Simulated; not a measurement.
# Amorphous Ga2O3: valence band and core levels, part 7 of 7

Aim: make a small model of amorphous Ga2O3 and see how disorder spreads its core levels and valence spectrum.

DFT, PBE, plane-wave PAW, scalar-relativistic; PAW set soft_1.

So far. Step 7 (Valence states): The largest force component on a free atom is 0.029 eV/Å, so the atoms are at rest for these settings too.

**8. Z+1 stand-in on atom 1**

System of this step: Ga15GeO24. The cell holds 40 atoms: 1 Ge, 15 Ga and 24 O. Its edges and angles: a = 7.774 Å, b = 7.774 Å, c = 7.774 Å, α = 90.0°, β = 90.0°, γ = 90.0°.

An atom with a screened core hole acts much like the next element, so total energies with that element on different sites give core-level shifts.

File input.yaml:

```yaml
crystal:
  lattice:
    - [7.7740536044, 0.0, 0.0]
    - [0.0, 7.7740536044, 0.0]
    - [0.0, 0.0, 7.7740536044]
  atoms:
    - { symbol: Ge, position: [0.8243783459, 1.0738808234, 0.7671194692] }
    - { symbol: Ga, position: [0.178577888, 0.2601359577, 0.7111577394] }
    - { symbol: Ga, position: [0.0521364474, 0.9364245772, 1.040789174] }
    - { symbol: Ga, position: [0.5154712901, 0.4866535952, 0.2892988631] }
    - { symbol: Ga, position: [0.3979508028, 0.747125962, 0.6123470449] }
    - { symbol: Ga, position: [0.6832355961, 1.0652334931, 0.1548596927] }
    - { symbol: Ga, position: [0.2371952353, 0.5732301384, -0.0341616027] }
    - { symbol: Ga, position: [0.8142073173, 0.793674601, 0.401384095] }
    - { symbol: Ga, position: [0.6165111442, 0.4140704696, 0.7281791352] }
    - { symbol: Ga, position: [0.8539943107, 0.4184356783, 1.0321929429] }
    - { symbol: Ga, position: [-0.0107421733, 0.6681149858, 0.7038803906] }
    - { symbol: Ga, position: [0.6328382571, 0.7424884625, 0.9737960232] }
    - { symbol: Ga, position: [0.9070966389, 0.316149873, 0.427619839] }
    - { symbol: Ga, position: [0.3059448588, 0.0923272529, 0.3712658527] }
    - { symbol: Ga, position: [1.1233423179, 0.6248660598, 0.3167080719] }
    - { symbol: Ga, position: [0.3871981181, 1.1581540905, 0.009092426] }
    - { symbol: O, position: [0.0872159076, 0.4585760092, 0.7995108947] }
    - { symbol: O, position: [0.2095868481, 1.0820765189, 0.1499650485] }
    - { symbol: O, position: [0.5334649231, 0.5452053017, 0.5227527929] }
    - { symbol: O, position: [0.9005829205, 0.5590795841, 0.4553433201] }
    - { symbol: O, position: [0.8145884141, 0.9261814641, 0.9830068724] }
    - { symbol: O, position: [0.3783995288, 0.980939337, 0.5639626024] }
    - { symbol: O, position: [1.012988631, 0.8346963197, 0.2661767104] }
    - { symbol: O, position: [0.50849075, -0.0401885161, -0.0052130594] }
    - { symbol: O, position: [0.6296660031, 0.8976615916, 0.3138278956] }
    - { symbol: O, position: [0.7792512763, 0.5820752792, 0.8298929339] }
    - { symbol: O, position: [0.4500118943, 0.643191518, -0.166127101] }
    - { symbol: O, position: [1.0536363033, 0.1068058044, 0.8387128714] }
    - { symbol: O, position: [0.3411217985, 0.6185292628, 0.1929191455] }
    - { symbol: O, position: [0.6883813948, 0.5719034945, 0.1468037538] }
    - { symbol: O, position: [-0.1469203838, 0.8672613959, 0.6285233093] }
    - { symbol: O, position: [0.1419955576, 0.2501481658, 0.4756393758] }
    - { symbol: O, position: [0.1278140473, 0.7718761122, 0.8892739204] }
    - { symbol: O, position: [0.7545444188, 1.2424384261, 0.5963039831] }
    - { symbol: O, position: [0.3923176267, 0.2963714203, 0.8173233082] }
    - { symbol: O, position: [0.0640922443, 0.4783926878, 0.1291920992] }
    - { symbol: O, position: [0.7100029423, 1.2557980964, -0.0828770474] }
    - { symbol: O, position: [0.1885780499, 0.6670349513, 0.5434199531] }
    - { symbol: O, position: [0.8449216641, 0.2315432921, 0.218298977] }
    - { symbol: O, position: [0.4763816278, 0.2449671348, 0.2402797776] }
kpoints:
  mp_grid: { grid: [2, 2, 2] }
scf:
  occupations: { method: fermi_dirac, width: 0.03 }
  n_extra_bands: 30
hamiltonian:
  xc: pbe
  pseudopotentials: { kind: paw, paw: { folder: soft_1 } }
output:
  forces: true
  stress: true
```

Started as:

```bash
$ dft run input.yaml --threads 8 --pin off --max-ram 23552MiB --backend cpu --events-out ev --progress --plain --runs-dir out
```

Numbers of over 12 decimals in the logs are rounded to 6 here.

What it wrote:

```text
[...]
Crystal: 40 atoms, lattice volume = 469.832 Å³
Basis set: ecut = 420 eV, 9093 PW (Γ), exchange–correlation on 108×108×108 points (8 copies of the dense FFT grid, shifted against one another)
Bands: 207, of which v1, the nominal top of the filled ones, is band 177 counted from 1 (176 counted from 0)
Symmetry: 1 space group operations
[...]
k-points: 8
[...]
SCF iter   1: F=—  HF=-74674.468672 eV  |F-HF|=—  |Δ(HF+E_count)|=         —  Δρ=1.12e-1  dr2=3.17e1  ethr=3.10e-3  ⟨swp⟩=5.9  Hψ=6334  notcnv=0  defer=111
[...]
SCF iter  13: F=-74664.043320 eV  HF=-74664.043320 eV  |F-HF|=1.88e-9  |Δ(HF+E_count)|=   1.82e-8  Δρ=1.73e-6  dr2=1.05e-8  ethr=2.83e-11  ⟨swp⟩=3.9  Hψ=4830  notcnv=0
SCF 1 converged in 13 iterations: F = -74664.043320 eV  dr2 = 1.05e-8
[...]
SCF converged after 13 iterations
Free energy (F): -74664.043320 eV
[...]
Internal energy: -74664.039962 eV  (E = F + TS)
E sigma→0 (E₀):  -74664.041641 eV
Entropy (-TS):   -0.003358 eV (-0.084 meV/atom)
Fermi energy:    9.468631 eV
[...]
--- Forces (eV/Å), atoms counted from 1 ---
  atom   1  Ge    -0.12968130    -0.11896591     0.14806677
  atom   2  Ga     0.50120356     0.40720026    -0.39404101
  atom   3  Ga     0.35612197    -0.28296836     0.55996672
  atom   4  Ga    -0.04351470    -0.01337432     0.04310490
  atom   5  Ga     0.11276799     0.01995513    -0.01803382
  atom   6  Ga    -0.29169785     0.07529982     0.36127039
  atom   7  Ga     0.17108232    -0.08358357     0.07748045
  atom   8  Ga    -0.08927768    -0.19575317    -0.38312100
  atom   9  Ga    -0.46907147     0.42339038    -0.11109831
  atom  10  Ga     0.16964805     0.33649282     0.29482230
  atom  11  Ga     0.23462335    -0.35238274    -0.03317086
  atom  12  Ga    -0.35980115    -0.21852559    -0.03077275
  atom  13  Ga     0.31463206     0.17122960    -0.31194397
  atom  14  Ga     0.08388918    -0.00807626     0.05993208
  atom  15  Ga     0.09779744    -0.04365916     0.01586494
  atom  16  Ga    -0.00990859     0.09471626     0.10726261
  atom  17  O     -0.09977970    -0.13190290     0.01318874
  atom  18  O     -0.18524630    -0.03321205    -0.14573926
  atom  19  O      0.04991165     0.01353135     0.01926253
  atom  20  O     -0.06743400     0.07405148     0.08524681
  atom  21  O      0.30336450     0.15639183    -0.19792625
  atom  22  O     -0.04170655     0.05438989     0.04751552
  atom  23  O     -0.06246849     0.06119400    -0.04584551
  atom  24  O      0.18958700    -0.02649606     0.03753038
  atom  25  O      0.06936198     0.05196468     0.00640830
  atom  26  O      0.07861877     0.00396401    -0.02103256
  atom  27  O     -0.01910491    -0.03945662     0.05793037
  atom  28  O     -1.04489016    -0.24229626    -0.21028664
  atom  29  O     -0.04291787     0.03248018    -0.00462931
  atom  30  O      0.07183265     0.01103972    -0.07823961
  atom  31  O      0.14227317     0.33176812     0.29518473
  atom  32  O     -0.11154438    -0.01041149     0.06598862
  atom  33  O     -0.14165095     0.15599403    -0.03670409
  atom  34  O      0.09612901    -0.20147500     0.20557495
  atom  35  O      0.00931962    -0.01137745    -0.03337323
  atom  36  O     -0.03194828    -0.01252441    -0.05461397
  atom  37  O      0.23803583    -0.30528557    -0.22430140
  atom  38  O     -0.09109114     0.01354285     0.04982031
  atom  39  O     -0.03518874    -0.10478076    -0.17359704
  atom  40  O      0.07775154    -0.05210577    -0.04296211
  max |Σ_I F_I| component: 2.74e-5 eV/Å
--- Stress (GPa, compression-positive) ---
        7.422193       0.283053       1.294492
        0.283053       0.375823      -0.521660
        1.294492      -0.521660       1.914458
  P = ⅓ Tr σ = 3.2375 GPa (32.375 kbar)
```

Run time: 10 s. Hardware: 8 threads of Intel Xeon 6975P-C (Granite Rapids), shared host; peak memory 3.6 GiB.

This run has no spin polarisation although its electron count is odd.

This step gave:

```yaml
free_energy: -74664.0433 eV
energy_at_zero_smearing: -74664.0416 eV
smearing_term_ts: 0.003358 eV
fermi_energy: 9.469 eV
pressure: 3.237 GPa
```

The largest force, 1.09 eV/Å, shows that the atoms would still move at this level, mesh and basis.

**9. Z+1 stand-in on atom 2**

System of this step: Ga15GeO24. The cell holds 40 atoms: 15 Ga, 1 Ge and 24 O. Cell: a = 7.774 Å, b = 7.774 Å, c = 7.774 Å, α = 90.0°, β = 90.0°, γ = 90.0°.

The same swap on atom 2.

Edit input.yaml of step 8 so:

```diff
@@ -6,4 +6,4 @@
   atoms:
-    - { symbol: Ge, position: [0.8243783459, 1.0738808234, 0.7671194692] }
-    - { symbol: Ga, position: [0.178577888, 0.2601359577, 0.7111577394] }
+    - { symbol: Ga, position: [0.8243783459, 1.0738808234, 0.7671194692] }
+    - { symbol: Ge, position: [0.178577888, 0.2601359577, 0.7111577394] }
     - { symbol: Ga, position: [0.0521364474, 0.9364245772, 1.040789174] }
```

What it wrote:

```text
[...]
Crystal: 40 atoms, lattice volume = 469.832 Å³
Basis set: ecut = 420 eV, 9093 PW (Γ), exchange–correlation on 108×108×108 points (8 copies of the dense FFT grid, shifted against one another)
Bands: 207, of which v1, the nominal top of the filled ones, is band 177 counted from 1 (176 counted from 0)
Symmetry: 1 space group operations
[...]
k-points: 8
[...]
atom  37  O      0.02872948    -0.06435919    -0.07900891
  atom  38  O     -0.15044436    -0.10867571     0.18689407
  atom  39  O      0.08578473    -0.00562748    -0.06878451
  atom  40  O      0.01494838    -0.04800303    -0.01766888
  max |Σ_I F_I| component: 1.29e-5 eV/Å
--- Stress (GPa, compression-positive) ---
        8.000952       0.296757       1.914148
        0.296757      -0.339449      -0.679407
        1.914148      -0.679407       1.795654
  P = ⅓ Tr σ = 3.1524 GPa (31.524 kbar)
[key lines of the parts left out:]
SCF converged after 13 iterations
Free energy (F): -74664.100405 eV
Fermi energy:    9.595371 eV
```

Wall time 9.7 s (8 threads); peak memory 3.6 GiB; 71 s of CPU time.

Numbers from this step:

```
free energy             : -74664.1004 eV
energy at zero smearing : -74664.1002 eV
Fermi energy            : 9.595 eV
pressure                : 3.152 GPa
```

The run ends at a pressure of 3.15 GPa, with forces up to 1.6 eV/Å.

**10. Z+1 stand-in on atom 3**

System of this step: Ga15GeO24. The cell holds 40 atoms: 15 Ga, 1 Ge and 24 O. Its edges and angles: a = 7.774 Å, b = 7.774 Å, c = 7.774 Å, α = 90.0°, β = 90.0°, γ = 90.0°.

The same swap on atom 3.

Edit input.yaml of step 9 so:

```diff
@@ -7,4 +7,4 @@
     - { symbol: Ga, position: [0.8243783459, 1.0738808234, 0.7671194692] }
-    - { symbol: Ge, position: [0.178577888, 0.2601359577, 0.7111577394] }
-    - { symbol: Ga, position: [0.0521364474, 0.9364245772, 1.040789174] }
+    - { symbol: Ga, position: [0.178577888, 0.2601359577, 0.7111577394] }
+    - { symbol: Ge, position: [0.0521364474, 0.9364245772, 1.040789174] }
     - { symbol: Ga, position: [0.5154712901, 0.4866535952, 0.2892988631] }
```

What it wrote:

```text
[...]
Crystal: 40 atoms, lattice volume = 469.832 Å³
Basis set: ecut = 420 eV, 9093 PW (Γ), exchange–correlation on 108×108×108 points (8 copies of the dense FFT grid, shifted against one another)
Bands: 207, of which v1, the nominal top of the filled ones, is band 177 counted from 1 (176 counted from 0)
Symmetry: 1 space group operations
[...]
k-points: 8
[...]
atom  37  O      0.13947259    -0.20370037     0.03113673
  atom  38  O     -0.20498913     0.08990886     0.07990326
  atom  39  O      0.09799558    -0.15017457    -0.16369740
  atom  40  O     -0.07581120    -0.16580049    -0.09068305
  max |Σ_I F_I| component: 4.27e-5 eV/Å
--- Stress (GPa, compression-positive) ---
        7.892840       0.500308       1.656107
        0.500308      -0.014349      -0.503640
        1.656107      -0.503640       1.659324
  P = ⅓ Tr σ = 3.1793 GPa (31.793 kbar)
[key lines of the parts left out:]
SCF converged after 11 iterations
Free energy (F): -74664.053073 eV
Fermi energy:    9.688895 eV
```

It took 8.4 s on 8 threads; peak memory 3.6 GiB.

This step gave:

```
free energy             : -74664.0531 eV
energy at zero smearing : -74664.0490 eV
smearing term TS        : 0.008150 eV
Fermi energy            : 9.689 eV
pressure                : 3.179 GPa
```

The run ends at a pressure of 3.18 GPa, with forces up to 1.5 eV/Å.

**11. Shifts from the Z+1 runs**

An atom with a screened core hole acts like the next element, so the difference of two such total energies is the shift between the two sites; positive is more bound. Shifts count from the last listed atom of each element.

| atom | region | replaced by | shell meant | free energy (eV) | shift (eV) |
| --- | --- | --- | --- | --- | --- |
| Ga1 | - | Ge | 2p | -74664.043 | +0.01 |
| Ga2 | - | Ge | 2p | -74664.100 | -0.05 |
| Ga3 | - | Ge | 2p | -74664.053 | +0.00 |

The stand-in's nearest image is 7.8 Å away. The method gives no absolute levels and the same shift for every shell of an atom.

**12. Results**

| Item | Value |
| --- | --- |
| strongest listed peak within 13 eV of the zero, at 21.2 eV | 1.0 eV binding, mostly O 2p |
| spread of the Ga level over the listed sites | 0.06 eV |

What this shows: Over the listed sites the core levels spread as follows: Ga 0.06 eV. At 21.2 eV the valence spectrum has its highest listed peaks within 10.8 eV at 1.0 eV (O 2p) and 5.8 eV (O 2p). The shell named is the one with most of the intensity, cross sections included, not always the one with most states there. In the main run, from 1486.7 eV towards hard X-rays the O 2s share grows by 16 points, as its cross section falls more slowly with photon energy than those of the shells it gains on. Semilocal functionals put filled localised shells such as Ga 3d too near the top of the filled states. The spectra rest on a 2×2×2 mesh, so closely spaced maxima can be ripples of the mesh. The dynamics last under a picosecond in a cell of a few dozen atoms, so the model holds more coordination defects than a real glass, and only a few sites got holes.

[Logs are printed without paths, hosts, clocks, repeated set-up lines and the standing remarks that a program may print on its own settings, such as how far it seeks lower states.]

[Hosts, paths, dates, database ids (printed as entryN), source tags and the programs' standing remarks are cut or masked in the printed files.]

[Maps of the electrostatic potential energy from the program leave out the sawtooth potential of an applied field or a dipole correction, so their vacuum need not be flat; work functions include it.]
